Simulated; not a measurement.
# Simulated STM of Pt(111)-(2x2)-Ce, fcc site, part 2 of 3

What would an STM show on Pt(111)-(2x2)-Ce, fcc site at several biases?

Plane-wave DFT, PBE, built-in PAW (the session's first sound run).

So far, work function, upper face (eV): step 2 (relaxing the slab) 2.12.

### 3. Band densities for the images

This step: plane-wave DFT, PBE, built-in PAW; Tersoff-Hamann images.

In the Tersoff-Hamann model the current follows the density of the states between the Fermi level and the bias, at the tip's place. That density is a faint tail, so the mesh is dense, empty bands are added and converged tightly, and narrow windows give the spectrum.

The input, input.yaml:

```yaml
crystal:
  lattice:
    - [5.5437171645, 0.0, 0.0]
    - [2.7718585823, 4.8009998959, 0.0]
    - [0.0, 0.0, 26.8655672099]
  atoms:
    - { symbol: Pt, position: [0.0, 0.0, 0.3163901188] }
    - { symbol: Pt, position: [0.0, 0.5, 0.3163901188] }
    - { symbol: Pt, position: [0.5, 0.0, 0.3163901188] }
    - { symbol: Pt, position: [0.5, 0.5, 0.3163901188] }
    - { symbol: Pt, position: [0.1666666667, 0.1666666667, 0.4006322655] }
    - { symbol: Pt, position: [0.1666666667, 0.6666666667, 0.4006322655] }
    - { symbol: Pt, position: [0.6666666667, 0.1666666667, 0.4006322655] }
    - { symbol: Pt, position: [0.6666666667, 0.6666666667, 0.4006322655] }
    - { symbol: Pt, position: [0.3339188317, 0.3339188317, 0.4882394929] }
    - { symbol: Pt, position: [0.3339188317, 0.8321623367, 0.4882394929] }
    - { symbol: Pt, position: [0.8321623367, 0.3339188317, 0.4882394929] }
    - { symbol: Pt, position: [0.8333333333, 0.8333333333, 0.4857976323] }
    - { symbol: Pt, position: [-0.0043307569, -0.0043307569, 0.5772944494] }
    - { symbol: Pt, position: [-0.0043307569, 0.5086615139, 0.5772944494] }
    - { symbol: Pt, position: [0.5086615139, -0.0043307569, 0.5772944494] }
    - { symbol: Pt, position: [0.5, 0.5, 0.5810079117] }
    - { symbol: Ce, position: [0.1666666667, 0.1666666667, 0.6527942947] }
kpoints:
  mp_grid: { grid: [12, 12, 1] }
hamiltonian:
  xc: pbe
scf:
  occupations: { method: fermi_dirac, width: 0.05 }
  convergence: { dr2_threshold: 1.0e-09 }
  n_extra_bands: 33
efield:
  axis: 3
  dipole_correction: true
  ramp_position: 0.97
  ramp_width: 0.06
output:
  band_densities:
    - { e_range: [-0.2, 0] }
    - { e_range: [-0.7, 0] }
    - { e_range: [-1.5, 0] }
    - { e_range: [0, 0.2] }
    - { e_range: [0, 0.7] }
    - { e_range: [0, 1.5] }
    - { e_range: [-2.0, -1.8] }
    - { e_range: [-1.8, -1.6] }
    - { e_range: [-1.6, -1.4] }
    - { e_range: [-1.4, -1.2] }
    - { e_range: [-1.2, -1.0] }
    - { e_range: [-1.0, -0.8] }
    - { e_range: [-0.8, -0.6] }
    - { e_range: [-0.6, -0.4] }
    - { e_range: [-0.4, -0.2] }
    - { e_range: [0.2, 0.4] }
    - { e_range: [0.4, 0.6] }
    - { e_range: [0.6, 0.8] }
    - { e_range: [0.8, 1.0] }
    - { e_range: [1.0, 1.2] }
    - { e_range: [1.2, 1.4] }
    - { e_range: [1.4, 1.6] }
    - { e_range: [1.6, 1.8] }
    - { e_range: [1.8, 2.0] }
  band_residual_tolerance: 0.0001
  dos: { projected: true, e_range: [-5, 4] }
  write_potential: true
  write_density: true
  volumetric_format: npy
```

On the command line:

```bash
$ dft run input.yaml --threads 4 --pin off --max-ram 12288MiB --backend cpu --events-out ev --progress --plain --runs-dir out
```

Numbers of over 12 decimals in the logs are rounded to 6 here.

Output:

```text
Ce: projections on atomic orbitals take those of the free atom [Kr 4d10] 4f1 5s2 5p6 5d1 6s2, of charge +0.00 (hamiltonian.pseudopotentials.projection_atoms); the dataset's partial waves leave at most 1.4e-5 of an orbital's norm unspanned inside its sphere
[...]
Crystal: 17 atoms, lattice volume = 715.037 Å³
Basis set: ecut = 420 eV, 13997 PW (Γ)
Bands: 183, of which v1, the nominal top of the filled ones, is band 150 counted from 1 (149 counted from 0)
Symmetry: 6 space group operations
[...]
k-points: 19 of 144 (time reversal used)
[...]
SCF iter   1: F=—  HF=-206941.861888 eV  |F-HF|=—  |Δ(HF+E_count)|=         —  Δρ=1.27e-2  dr2=6.11e0  ethr=1.77e-3  p=0.461 e·Å  D=1.17e-1 V/Å  ΔV_dip=-3.13 eV  dr2_dipole=1.02e0  V_vac-E_F(+/−)=2.22/5.36 eV  ⟨swp⟩=7.7  Hψ=13533  notcnv=0  defer=136
[...]
SCF iter  16: F=-206941.710875 eV  HF=-206941.710875 eV  |F-HF|=1.08e-9  |Δ(HF+E_count)|=  2.91e-10  Δρ=2.18e-7  dr2=8.92e-10  ethr=1.00e-12  p=0.534 e·Å  D=1.35e-1 V/Å  ΔV_dip=-3.63 eV  dr2_dipole=7.03e-11  V_vac-E_F(+/−)=2.07/5.70 eV  ⟨swp⟩=18.6  Hψ=11929  notcnv=0
SCF 1 converged in 16 iterations: F = -206941.710875 eV  dr2 = 8.92e-10
[...]
NSCF: frozen V_eff on 19 k-points
efield: sawtooth ramp at fractional position 0.9700 (kept from the solve that this one continues, or follows in the run), width 0.0600; the density the first Hamiltonian is built on has a dipole p = 0.534 e·Å; the dipole correction subtracts the counter field D = 1.35e-1 V/Å, which shifts the + side's vacuum level by -3.63 eV against the − side's; the planar-averaged density in the ramp window peaks in size at 2.3e-6 e/Å³
[...]
SCF converged after 16 iterations
Free energy (F): -206941.710875 eV
[...]
Internal energy: -206941.450723 eV  (E = F + TS)
E sigma→0 (E₀):  -206941.580799 eV
Entropy (-TS):   -0.260152 eV (-15.303 meV/atom)
Fermi energy:    6.143559 eV
Dipole field:    D = 0.135199 V/Å  (p = 0.534244 e·Å, saw-weighted, corrected)
Work function:   Φ+ = 2.0703 eV   Φ− = 5.7025 eV
[...]
--- Band table (eV; the first three rows and the last of 19) ---
  k-point 0: bands = [... 146 lower, 6.3832, 6.3835, 6.3835, 6.3951, 6.3951, 6.4895, 6.5163, 6.5163, ... 29 higher]
  k-point 1: bands = [... 146 lower, 6.3293, 6.3300, 6.3803, 6.3804, 6.3996, 6.4233, 6.4601, 6.4812, ... 29 higher]
  k-point 2: bands = [... 146 lower, 6.1255, 6.1354, 6.1791, 6.2967, 6.3129, 6.3622, 6.3733, 6.3964, ... 29 higher]
  k-point 18: bands = [... 146 lower, 5.7320, 5.7379, 5.7583, 5.7603, 5.7880, 5.8463, 5.8598, 5.9146, ... 29 higher]
--- Band densities, each state counted as filled ---
  window                                       electrons  max residual (eV)  cut levels
  e_range: [-0.2, 0]                            6.069444             2.5e-6           0
  e_range: [-0.7, 0]                           19.111111             2.5e-6           0
  e_range: [-1.5, 0]                           38.694444             2.5e-6           0
  e_range: [0, 0.2]                             8.375000             7.4e-6           0
  e_range: [0, 0.7]                            23.722222             3.0e-5           0
  e_range: [0, 1.5]                            29.708333             3.0e-5           0
  e_range: [-2, -1.8]                           4.097222             2.1e-6           0
  e_range: [-1.8, -1.6]                         4.930556             1.5e-6           0
  e_range: [-1.6, -1.4]                         6.000000             1.8e-6           0
  e_range: [-1.4, -1.2]                         5.916667             2.1e-6           0
  e_range: [-1.2, -1]                           4.458333             2.0e-6           0
  e_range: [-1, -0.8]                           3.708333             2.0e-6           0
  e_range: [-0.8, -0.6]                         5.041667             1.8e-6           0
  e_range: [-0.6, -0.4]                         4.736111             2.0e-6           0
  e_range: [-0.4, -0.2]                         5.583333             2.1e-6           0
  e_range: [0.2, 0.4]                          12.250000             8.6e-6           0
  e_range: [0.4, 0.6]                           2.055556             3.0e-5           0
  e_range: [0.6, 0.8]                           1.875000             2.5e-5           0
  e_range: [0.8, 1]                             1.166667             1.8e-5           0
  e_range: [1, 1.2]                             1.388889             1.6e-5           0
  e_range: [1.2, 1.4]                           1.986111             2.0e-5           0
  e_range: [1.4, 1.6]                           1.472222             1.5e-5           0
  e_range: [1.6, 1.8]                           1.666667             1.3e-5           0
  e_range: [1.8, 2]                             2.611111             3.9e-6           0
```

Run time: 5 min. Hardware: 4 threads of Arm Neoverse V1, shared host; peak memory 4.4 GiB.

Reading the cycles: dr2 is the Hartree energy of the density residual (eV), the measure of convergence; HF is the Harris–Foulkes estimate of the energy, which meets the free energy F at convergence.

Numbers from this step:

```
energy at zero smearing        : -206941.5808 eV
work function, upper face      : 2.070 eV
work function, lower face      : 5.703 eV
dipole along the normal        : 0.5342 e·Å
decay constant at -0.2 V       : 0.7025 Å⁻¹
decay constant at -0.7 V       : 0.7030 Å⁻¹
decay constant at -1.5 V       : 0.7357 Å⁻¹
decay constant at +0.2 V       : 0.6512 Å⁻¹
decay constant at +0.7 V       : 0.5818 Å⁻¹
step between the vacuum levels : -3.632 eV
```

Tip height over the top atom over a1 and a2. Constant current at the density 9.907e-04 e/Å^3, sample bias +0.7 V.

Ten even steps from '_' (3.83 Å) to '@' (4.19 Å):
```
==++**####%%%%####**++==--....____....--
--==++****######****++==--....______....
::--====++********++====--::..________..
..::::--====++++++====--::::..__________
__..::::----========----::::..__________
......::::::----------::::::............
::::::::::::::::::::::::::::::::::::....
----::::::::::::::::::::::::::::::------
======----::::::::....::::::::----======
++++++====----::::......::::----====++++
********++====--::::....::::--====++****
########****++==--::::::::::--==++****##
%%%%%%%%####**++==--::::::::--==++**####
%%@@@@@@%%%%##**++==--::::::--==++**##%%
%%@@@@@@@@%%%%##**==--::::::::--==**##%%
%%@@@@@@@@@@%%##**++==--::::::--==++**##
%%@@@@@@@@@@@@%%##**==--::::::::--==**##
##%%@@@@@@@@@@%%##**++==::::..::::==++**
**##%%@@@@@@@@%%##**++==--::....::--==++
++**##%%%%%%%%%%##**++==--::..__..::--==
```
Columns: a1 from 0 to 0.95; rows upwards: a2 from 0 to 0.95.

Tip height over the top atom over a1 and a2. Constant current at the density 4.243e-05 e/Å^3, sample bias -0.2 V.

Values in Å, 12 rows by 16 columns, each cell a mean:
```
3.95 4.02 4.07 4.11 4.14 4.14 4.11 4.07 4.00 3.93 3.86 3.80 3.76 3.76 3.80 3.86
3.86 3.92 3.98 4.03 4.06 4.07 4.07 4.04 3.99 3.93 3.86 3.80 3.75 3.73 3.75 3.79
3.80 3.85 3.90 3.95 3.99 4.00 4.01 4.00 3.96 3.92 3.87 3.82 3.77 3.75 3.74 3.76
3.82 3.84 3.87 3.90 3.92 3.94 3.95 3.95 3.94 3.92 3.89 3.86 3.84 3.82 3.81 3.81
3.90 3.90 3.90 3.91 3.91 3.92 3.92 3.92 3.92 3.92 3.91 3.90 3.90 3.90 3.90 3.90
4.00 3.99 3.98 3.97 3.95 3.93 3.92 3.91 3.91 3.92 3.92 3.94 3.95 3.97 3.98 3.99
4.10 4.10 4.09 4.06 4.02 3.99 3.96 3.93 3.92 3.92 3.93 3.95 3.99 4.03 4.06 4.08
4.16 4.17 4.17 4.14 4.10 4.06 4.01 3.97 3.93 3.92 3.92 3.95 4.00 4.05 4.09 4.13
4.19 4.22 4.22 4.21 4.17 4.12 4.07 4.01 3.95 3.92 3.91 3.93 3.98 4.04 4.09 4.15
4.18 4.22 4.24 4.24 4.22 4.18 4.12 4.05 3.98 3.92 3.89 3.89 3.93 3.99 4.05 4.12
4.13 4.19 4.22 4.23 4.22 4.19 4.14 4.08 4.00 3.93 3.88 3.85 3.87 3.92 3.98 4.06
4.06 4.12 4.17 4.19 4.20 4.18 4.14 4.09 4.01 3.93 3.87 3.82 3.81 3.84 3.90 3.97
```
Columns: a1 from 0 to 0.95; rows upwards: a2 from 0 to 0.95.

Tip height over the top atom over a1 and a2. Constant current at the density 1.139e-03 e/Å^3, sample bias -0.7 V.

Ten even steps from '0' (1.56 Å) to '9' (3.02 Å):
```
56788888876542111124
45677787776542100012
34566777766543100001
23455666665543210001
12344555555443211001
22334445554443322111
33333444444443333322
44444444444444444444
55554444444444445555
66665544444444455666
77776655444444556677
88887765544444556778
89988776554444556778
99999887654444456788
99999987765444456778
99999998765443445678
89999998876543345678
89999999876543334567
78999999876543223456
67889998876543212345
```
Columns: a1 from 0 to 0.95; rows upwards: a2 from 0 to 0.95.

Tip height over the top atom over a1 and a2. Constant current at the density 1.775e-03 e/Å^3, sample bias -1.5 V.

Ten even steps from '_' (1.55 Å) to '@' (3.01 Å):
```
++**##%%%%%%%%%%%%##**++==::........::==
==++**####%%%%%%####**++==::..______..::
::==++****########****++==::..________..
::--==++++**********++++==--::..______..
..::--====++++++++++++====--::....____..
::::----======++++++======----::::......
::--------================--------::::::
========================================
++++++++========================++++++++
********++++==================++++******
########****++++============++++****####
%%%%%%%%####**++++==========++++**####%%
%%@@@@%%%%%%##**++++========++++**##%%%%
@@@@@@@@@@%%%%##**++==========++**##%%%%
@@@@@@@@@@@@%%%%##**++========++**##%%%%
@@@@@@@@@@@@@@%%##**++====--====++**##%%
%%@@@@@@@@@@@@%%%%##**++==----==++**##%%
%%@@@@@@@@@@@@@@%%##**++==------==++**##
##%%@@@@@@@@@@@@%%##**++==--::::--==++**
**##%%%%@@@@@@%%%%##**++==::::..::::==++
```
Columns: a1 from 0 to 0.95; rows upwards: a2 from 0 to 0.95.

Density over a1 and a2. Constant height 4 Å over the top atom, sample bias -0.7 V.

Values in units of 1e-4 e/Å³, 12 rows by 16 columns, each cell a mean:
```
1.5 1.7 1.8 1.9 2.0 2.0 1.9 1.8 1.6 1.5 1.3 1.3 1.2 1.2 1.3 1.4
1.3 1.4 1.6 1.7 1.7 1.8 1.7 1.7 1.6 1.5 1.3 1.3 1.2 1.2 1.2 1.2
1.3 1.3 1.4 1.5 1.5 1.6 1.6 1.6 1.5 1.4 1.4 1.3 1.2 1.2 1.2 1.2
1.3 1.3 1.3 1.4 1.4 1.4 1.4 1.4 1.4 1.4 1.4 1.3 1.3 1.3 1.3 1.3
1.4 1.4 1.4 1.4 1.4 1.4 1.4 1.4 1.4 1.4 1.4 1.4 1.4 1.4 1.4 1.4
1.6 1.6 1.6 1.5 1.5 1.4 1.4 1.4 1.4 1.4 1.4 1.4 1.5 1.5 1.6 1.6
1.9 1.9 1.8 1.7 1.6 1.5 1.5 1.4 1.4 1.4 1.4 1.5 1.6 1.6 1.7 1.8
2.1 2.1 2.1 2.0 1.9 1.7 1.6 1.5 1.4 1.4 1.4 1.4 1.6 1.7 1.8 2.0
2.2 2.3 2.3 2.2 2.1 1.9 1.8 1.6 1.5 1.4 1.4 1.4 1.5 1.7 1.8 2.0
2.1 2.3 2.4 2.4 2.3 2.1 1.9 1.7 1.5 1.4 1.4 1.4 1.4 1.6 1.7 1.9
2.0 2.2 2.3 2.3 2.3 2.2 2.0 1.8 1.6 1.5 1.4 1.3 1.3 1.4 1.6 1.8
1.8 1.9 2.1 2.2 2.2 2.1 2.0 1.8 1.6 1.5 1.4 1.3 1.3 1.3 1.4 1.6
```
Columns: a1 from 0 to 0.95; rows upwards: a2 from 0 to 0.95.

Local density of states 4 A over the top atom against energy, zero at the Fermi level; values in e/(Å³ eV):

```
energy (eV)  mean over the cell  over Ce (atom 17)
      -1.90              3.7e-5             6.7e-5
      -1.70              4.5e-5             7.4e-5
      -1.50              4.1e-5             7.5e-5
      -1.30              3.9e-5             6.8e-5
      -1.10              1.0e-4             1.7e-4
      -0.90              8.6e-5             1.4e-4
      -0.70              1.2e-4             1.9e-4
      -0.50              2.0e-4             3.1e-4
      -0.30              3.2e-4             4.7e-4
      -0.10              2.1e-4             3.1e-4
       0.10             0.00121            0.00152
       0.30             0.00105            0.00109
       0.50             0.00188            0.00261
       0.70             0.00387            0.00520
       0.90             0.00298            0.00394
       1.10             0.00466            0.00540
       1.30             0.00420            0.00426
       1.50             0.00432            0.00500
       1.70             0.00441            0.00965
       1.90              0.0112             0.0278
```

States from 0 to 0.7 eV. Table of planar mean of the window's density by height over the top atom:

```
height over the top atom (Å)  planar mean of the window's density (e/Å³)
                        1.50                                      0.0174
                        1.75                                      0.0122
                        2.00                                     0.00906
                        2.25                                     0.00686
                        2.50                                     0.00525
                        2.75                                     0.00401
                        3.00                                     0.00306
                        3.25                                     0.00233
                        3.50                                     0.00176
                        3.75                                     0.00132
                        4.00                                      9.9e-4
                        4.25                                      7.4e-4
                        4.50                                      5.5e-4
                        4.75                                      4.0e-4
                        5.00                                      3.0e-4
                        5.25                                      2.2e-4
                        5.50                                      1.6e-4
                        5.75                                      1.2e-4
                        6.00                                      8.3e-5
                        6.25                                      6.0e-5
                        6.50                                      4.3e-5
                        6.75                                      3.1e-5
                        7.00                                      2.2e-5
                        7.25                                      1.5e-5
```

Projected DOS per atom over height of the atomic layer and energy from the Fermi level. Layers: Pt4 Pt4 Pt4 Pt4 Ce from below.

Ten even steps from '0' (0.2 states/eV) to '9' (21.4 states/eV), each cell a mean:
```
00000
00000
00001
00001
00001
00001
00000
00000
00005
00009
00000
00000
00000
00000
00000
00000
00000
10000
00000
00000
00000
00000
```
Columns: height of the atomic layer (Å) from 8.5 to 17.5 (not evenly spaced); rows upwards: energy from the Fermi level (eV) from -4.97 to 3.92.

Band density in the ca plane at fractional y = 0.167, with atoms of Pt and Ce within 0.2 Å of it.

Ten steps, logarithmic in the rise over the least value, from '0' (0.00 Å⁻³) to '9' (0.28 Å⁻³), each cell a mean:
```
65311222112466431355421111110000000000000000
65312332112466431245421111100000000000000000
44225666421344321133321100000000000000000000
22137888631222110112110000000000000000000000
10147888631011000000000000000000000000000000
11137888631111100011100000000000000000000000
33136777521233210123211000000000000000000000
55313444312455421244321111000000000000000000
65311221113566531355421111100000000000000000
54313444312455421244322222210000000000000000
33136777621233210122212466421100000000000000
11147888731111100011112699732100000000000000
10147988631010000000002799742100000000000000
22137888631122110122112578631100000000000000
44225666411344321234322344311000000000000000
```
Columns run along c (16.0 Å, from fractional 0.32 to 0.91 of the cell), rows up along a (5.5 Å). Atoms in or near the plane, at fractional coordinates: Pt at (0.40, 0.17), Pt at (0.40, 0.67), Ce at (0.65, 0.17).

Band density in the ca plane at fractional y = 0.167, with atoms of Pt and Ce within 0.2 Å of it.

Ten steps, logarithmic in the rise over the least value, from '0' (0.00 Å⁻³) to '9' (0.59 Å⁻³), each cell a mean:
```
76412333213676531356532222111100000000000000
76412333213676532356532211111000000000000000
54225777522455431244421111100000000000000000
32147989731233211122211111000000000000000000
11158999741111110111111100000000000000000000
21148999741122110112111110000000000000000000
43236888631344321233321111000000000000000000
65323555313566531355432111110000000000000000
76411222114677532356532211111000000000000000
65324555323566531355433233211100000000000000
43236888632344321233333466422110000000000000
21148999741122210112223699742110000000000000
11158999741111100111113799742210000000000000
32147989731233210123223578632110000000000000
54225676522455421244433344321110000000000000
```
Columns run along c (16.0 Å, from fractional 0.32 to 0.91 of the cell), rows up along a (5.5 Å). Atoms in or near the plane, at fractional coordinates: Pt at (0.40, 0.17), Pt at (0.40, 0.67), Ce at (0.65, 0.17).

Band density in the ca plane at fractional y = 0.167, with atoms of Pt and Ce within 0.2 Å of it.

Ten steps, logarithmic in the rise over the least value, from '0' (0.00 × 1e-1 Å⁻³) to '9' (7.85 × 1e-1 Å⁻³), each cell a mean:
```
87523444335777643466654332211110000000000000
77523444335777643467654322111100000000000000
65436777534566532355543221111000000000000000
43258999742344321233322211110000000000000000
22258999842222211122222111100000000000000000
32258999842233221233222211100000000000000000
54347888643455432345433221110000000000000000
76434565434677642466643321111000000000000000
87522333225777643567654322111100000000000000
76434665434677642456544333322110000000000000
54347888643455432344444566532211000000000000
32258999842233211223333699743211000000000000
22258999841122211122223799743211000000000000
43358999742344321233334688642211000000000000
65436777533566532355544444322110000000000000
```
Columns run along c (16.0 Å, from fractional 0.32 to 0.91 of the cell), rows up along a (5.5 Å). Atoms in or near the plane, at fractional coordinates: Pt at (0.40, 0.17), Pt at (0.40, 0.67), Ce at (0.65, 0.17).

By hand: a state at energy E under a flat barrier decays with κ = 0.512 √(barrier in eV) Å⁻¹. For the window at +0.2 V the mean barrier is 2.07 − (+0.10) = 1.97 eV, so κ = 0.72 Å⁻¹ for states at the zone centre; the fit gives 0.65 Å⁻¹. It is smaller, as where the barrier has not reached its full height so near the surface.

Over the biases and setpoints the corrugation runs from 0.27 to 1.5 Å.

(Continued in part 3 of 3.)

[Logs are printed without paths, hosts, clocks, repeated set-up lines and the standing remarks that a program may print on its own settings, such as how far it seeks lower states.]

[Hosts, paths, dates, database ids (printed as entryN), source tags and the programs' standing remarks are cut or masked in the printed files.]
